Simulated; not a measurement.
# Simulated STM of Ni(531), part 3 of 3

Wanted: filled- and empty-state images of Ni(531).

Plane-wave DFT, PBE, built-in PAW (the session's first sound run).

So far, work function, upper face (eV): step 2 (relaxing the slab) 4.51; step 3 (images and spectra) 4.50.

## 4. Varying the input

Level of this step: plane-wave DFT, PBE, built-in PAW; Tersoff-Hamann images.

A run with a changed input: it repeats the earlier run that gave the images with kpoints.mp_grid.grid from [14, 14, 1] to [4, 4, 1]; its output block differs too.

input.yaml reads:

```yaml
crystal:
  lattice:
    - [4.31110195, 0.0, 0.0]
    - [-0.71851699, 4.25080385, 0.0]
    - [0.0, 0.0, 22.9498859533]
  atoms:
    - { symbol: Ni, position: [0.77142857, 0.62857143, 0.3703722109], spin: 0.7 }
    - { symbol: Ni, position: [0.02857143, 0.17142857, 0.3962977687], spin: 0.7 }
    - { symbol: Ni, position: [0.28571429, 0.71428571, 0.4222233265], spin: 0.7 }
    - { symbol: Ni, position: [0.541867965, 0.2540734934, 0.4437498625], spin: 0.7 }
    - { symbol: Ni, position: [0.797322835, 0.797399083, 0.4708615089], spin: 0.7 }
    - { symbol: Ni, position: [0.0556237451, 0.3411578338, 0.4980160868], spin: 0.7 }
    - { symbol: Ni, position: [0.3158000887, 0.8891457254, 0.5238110246], spin: 0.7 }
    - { symbol: Ni, position: [0.5737724082, 0.4352528959, 0.5508119195], spin: 0.7 }
    - { symbol: Ni, position: [0.8253067271, 0.972696483, 0.5762237355], spin: 0.7 }
    - { symbol: Ni, position: [0.0855742382, 0.5165749331, 0.5990557606], spin: 0.7 }
    - { symbol: Ni, position: [0.3363316955, 0.0587635849, 0.6215347957], spin: 0.7 }
magnetization:
  spin_polarized: true
kpoints:
  mp_grid: { grid: [4, 4, 1] }
hamiltonian:
  xc: pbe
scf:
  occupations: { method: fermi_dirac, width: 0.05 }
  convergence: { dr2_threshold: 1.0e-09 }
  n_extra_bands: 23
efield:
  axis: 3
  dipole_correction: true
  ramp_position: 0.97
  ramp_width: 0.06
output:
  band_densities: [{ e_range: [-0.4, 0] }, { e_range: [0, 0.4] }]
  write_potential: true
  write_density: true
  volumetric_format: npy
```

Run with:

```
> dft run input.yaml --threads 4 --pin off --max-ram 12288MiB --backend cpu --events-out ev --progress --plain --runs-dir out
```

Numbers of over 12 decimals in the logs are rounded to 6 here.

Log:

```text
[...]
Crystal: 11 atoms, lattice volume = 420.572 Å³
Basis set: ecut = 420 eV, 8183 PW (Γ)
Bands: 122, of which v1, the nominal top of the filled ones, is band 99 counted from 1 (98 counted from 0)
Symmetry: 1 space group operations
k-points: 10 of 16 (time reversal used)
[...]
Starting moments: Σ|m| = 7.7 μB on 11 of 11 sites
[...]
SCF iter   1: F=—  HF=-64221.002882 eV  |F-HF|=—  |Δ(HF+E_count)|=         —  Δρ=3.31e-2 (↑2.62e-2 ↓3.31e-2)  dr2=1.21e1  dr2_m=2.72e0  M=9.626 μB ∫|m|=10.038 μB  β_m=1.00  ethr=3.10e-3  p=-0.000 e·Å  D=-5.75e-6 V/Å  ΔV_dip=0.00 eV  dr2_dipole=9.66e-3  V_vac-E_F(+/−)=6.99/6.99 eV  ⟨swp⟩=9.5  Hψ=12029  notcnv=0  defer=114
[...]
SCF iter  19: F=-64231.522688 eV  HF=-64231.522688 eV  |F-HF|=3.86e-10  |Δ(HF+E_count)|=  3.57e-10  Δρ=1.80e-7 (↑4.64e-8 ↓1.80e-7)  dr2=2.02e-10  dr2_m=2.65e-11  M=7.976 μB ∫|m|=9.001 μB  ethr=1.00e-12  p=-0.010 e·Å  D=-4.19e-3 V/Å  ΔV_dip=0.10 eV  dr2_dipole=2.67e-11  V_vac-E_F(+/−)=4.49/4.40 eV  ⟨swp⟩=13.0  Hψ=9187  notcnv=0
SCF 1 converged in 19 iterations: F = -64231.522688 eV  dr2 = 2.02e-10
[...]
SCF converged after 19 iterations
Magnetization: 7.9759 μB (102.9879 up, 95.0121 down)
Absolute magnetization: 9.0084 μB (∫|ρ↑−ρ↓|, with the PAW one-centre terms)
[...]
Per-site moments (μB) at R_I (Å): [(0.833886, 0.996319), (0.797233, 1.005934), (0.730987, 1.008358), (0.716014, 1.001051), (0.726301, 0.996319), (0.775914, 1.004764), (0.711086, 0.971864), (0.715636, 0.990241), (0.728215, 0.993442), (0.798504, 1.004764), (0.823313, 0.971864)]
Free energy (F): -64231.522688 eV
[...]
Internal energy: -64231.364344 eV  (E = F + TS)
E sigma→0 (E₀):  -64231.443516 eV
Entropy (-TS):   -0.158344 eV (-14.395 meV/atom)
Fermi energy:    2.034643 eV
Dipole field:    D = -0.004181 V/Å  (p = -0.009718 e·Å, saw-weighted, corrected)
Work function:   Φ+ = 4.4940 eV   Φ− = 4.3981 eV
[...]
--- Band table (eV; the first three rows and the last of 20) ---
  k-point 0 ↑: bands = [... 95 lower, 1.1928, 1.2249, 1.2800, 1.3035, 1.3364, 1.3939, 1.4076, 2.7751, ... 19 higher]
  k-point 1 ↑: bands = [... 95 lower, 1.2151, 1.2579, 1.3100, 1.3452, 1.3919, 1.4268, 1.5176, 1.6080, ... 19 higher]
  k-point 2 ↑: bands = [... 95 lower, 1.2161, 1.2297, 1.2791, 1.3167, 1.3558, 1.3921, 1.4517, 1.5248, ... 19 higher]
  k-point 9 ↓: bands = [... 95 lower, 2.1450, 2.1859, 2.2446, 2.2890, 2.3403, 2.4343, 2.4791, 2.5235, ... 19 higher]
--- Band densities, each state counted as filled ---
  window                                       electrons  max residual (eV)  cut levels
  e_range: [-0.4, 0]                 1.000000 + 6.687500             2.2e-6           0
  e_range: [0, 0.4]                  0.375000 + 7.187500             9.5e-6           0
```

Run time: 30 s. Hardware: 4 threads of Intel Xeon 6975P-C (Granite Rapids), shared host; peak memory 1.9 GiB; 1.9 min of CPU time.

```csv
quantity,this run,earlier run,difference
"work function, upper face (eV)",4.494,4.496,-0.0021
"work function, lower face (eV)",4.398,4.402,-0.0035
dipole along the normal (e·Å),-0.009718,-0.009575,-1.4e-4
total moment (μB),7.976,7.778,0.20
decay constant at -0.4 V (Å⁻¹),1.186,1.184,0.0021
"corrugation at -0.4 V, setpoint from 2.5 Å (Å)",0.6743,0.6720,0.0023
"corrugation at -0.4 V, setpoint from 2.5 Å, polarised tip (Å)",0.6794,0.6656,0.014
decay constant at +0.4 V (Å⁻¹),1.117,1.132,-0.015
"corrugation at +0.4 V, setpoint from 2.5 Å (Å)",0.7803,0.7528,0.028
```

What moves beyond 0.01 in its unit (for the dipole 0.5 % and 5e-5 e·Å, for corrugations under 0.1 Å a tenth of their size): total moment (+0.198 μB), dipole along the normal (-0.000144 e·Å), corrugation at +0.4 V, setpoint from 2.5 Å (+0.0275 Å), decay constant at +0.4 V (-0.0153 Å⁻¹) and corrugation at -0.4 V, setpoint from 2.5 Å, polarised tip (+0.0138 Å).

The change shows in the results, which are not taken further.

## 5. Varying the input

An input spoilt on purpose, to show how the run answers: it repeats the earlier run that gave the images with efield.ramp_position from 0.97 to 0.473, and scf.max_iter set to 100; its output block differs too.

input.yaml, as its differences from that of step 4:

```diff
@@ -20,3 +20,3 @@
 kpoints:
-  mp_grid: { grid: [4, 4, 1] }
+  mp_grid: { grid: [14, 14, 1] }
 hamiltonian:
@@ -27,2 +27,3 @@
   n_extra_bands: 23
+  max_iter: 100
 efield:
@@ -30,3 +31,3 @@
   dipole_correction: true
-  ramp_position: 0.97
+  ramp_position: 0.473
   ramp_width: 0.06
```

Log:

```text
Warning: the band count 122 (scf.n_extra_bands) hosts the net moment |M| = 7.7000 μB (N_el = 198) but caps the reachable moment at 2·n_bands − N_el = 46.0000 μB, below the 124 bands that the automatic rule leaves for it — a moment growing past the seed, or the majority channel's smearing tail, pins there with fewer empty majority states than that count leaves; raise or omit scf.n_extra_bands unless the cap is intended
scf.n_extra_bands = 23 over 99 filled bands (N_el = 198.0): the run solves 122 bands
Engine: dft, x86_64-unknown-linux-gnu
Pseudopotentials: kind: paw
Pseudopotential: Ni, paw, valence charge 18, recommended cutoff 420 eV (normal), Ni.paw
Functional definition: PBE
  parameter kappa = 0.804
  parameter beta = 0.066725
  exchange = pbe_x(kappa = kappa, mu = beta*pi^2/3)
  correlation = pbe_c(beta = beta)
Crystal: 11 atoms, lattice volume = 420.572 Å³
Basis set: ecut = 420 eV, 8183 PW (Γ)
Bands: 122, of which v1, the nominal top of the filled ones, is band 99 counted from 1 (98 counted from 0)
Symmetry: 1 space group operations
k-points: 100 of 196 (time reversal used)
Non-local potential: Ni, projectors of the file, l = 0: 3, l = 1: 2, l = 2: 3, l = 3: 1
PAW form: soft (Blöchl's): semilocal exchange-correlation on the pseudo side does not see the compensation charge
PAW one-centre angular grid: Ni, 590 points (default); XC on 64 Gauss nodes
Initial density: superposition of atomic densities (neutral atoms: chi_scale 0, normalization atom)
Starting moments: Σ|m| = 7.7 μB on 11 of 11 sites
Initial wavefunctions: pseudopotential atomic-orbital guess
Functional: x = pbe(κ = 0.804, μ = 0.219515), c = pbe(β = 0.066725)
Error: efield: ion 4 (Ni) at fractional coordinate 0.4709 along the field axis lies inside the sawtooth ramp with 2 of the planes that the density is read on at each end, [0.4605, 0.5455] — the ramp must sit in vacuum (an ion there feels the fictitious reversed slope); set or move the ramp (efield.ramp_position / ramp_width) or move the geometry
```

Wall time 0.75 s (4 threads); peak memory 3.4 GiB.

The input was rejected at the start.

The program's message: “Error: efield: ion 4 (Ni) at fractional coordinate 0.4709 along the field axis lies inside the sawtooth ramp with 2 of the planes that the density is read on at each end, [0.4605, 0.5455] — the ramp m …”

The fault put into the input: the ramp among the atoms.

## 6. Outcome

| Quantity | Value |
| --- | --- |
| work function | 4.50 eV |
| filled states, sample bias -0.05 V, setpoint the mean density at 2.5 Å | corrugation 0.61 Å, highest over Ni |
| filled states, sample bias -0.05 V, setpoint the mean density at 4 Å | corrugation 0.25 Å, highest over Ni |
| filled states, sample bias -0.4 V, setpoint the mean density at 2.5 Å | corrugation 0.67 Å, highest over Ni |
| filled states, sample bias -0.4 V, setpoint the mean density at 4 Å | corrugation 0.30 Å, highest over Ni |
| filled states, sample bias -1.2 V, setpoint the mean density at 2.5 Å | corrugation 0.62 Å, highest over Ni |
| filled states, sample bias -1.2 V, setpoint the mean density at 4 Å | corrugation 0.26 Å, highest over Ni |
| empty states, sample bias +0.05 V, setpoint the mean density at 2.5 Å | corrugation 0.57 Å, highest over Ni |
| empty states, sample bias +0.05 V, setpoint the mean density at 4 Å | corrugation 0.22 Å, highest over Ni |
| empty states, sample bias +0.4 V, setpoint the mean density at 2.5 Å | corrugation 0.75 Å, highest over Ni |
| empty states, sample bias +0.4 V, setpoint the mean density at 4 Å | corrugation 0.33 Å, highest over Ni |
| empty states, sample bias +1.2 V, setpoint the mean density at 2.5 Å | corrugation 0.64 Å, highest over Ni |
| empty states, sample bias +1.2 V, setpoint the mean density at 4 Å | corrugation 0.25 Å, highest over Ni |

The bright spots lie over Ni in the filled states and over Ni in the empty states, with corrugations from 0.22 to 0.75 Å. Between 3 and 5 Å the density falls as exp(−2κz) with κ from 1.02 to 1.21 Å⁻¹, so the current drops by a factor of 7.6 to 11 per ångström. A spin-polarised tip changes the corrugation; over all biases run the largest change is from 0.75 to 0.65 Å. On this stepped face the corrugation is mostly the profile of the step. Windows of 0.1 eV or less hold few states of the mesh, so their images are sensitive to sampling. The Tersoff-Hamann model takes an s-wave tip and leaves out forces between tip and sample. Images nearer than 3 Å are at the edge of what it can describe. The in-plane cell was held at the value typed in, not relaxed. The magnetic order is the one reached from the typed start; other orders were not compared.

[Logs are printed without paths, hosts, clocks, repeated set-up lines and the standing remarks that a program may print on its own settings, such as how far it seeks lower states.]

[Hosts, paths, dates, database ids (printed as entryN), source tags and the programs' standing remarks are cut or masked in the printed files.]
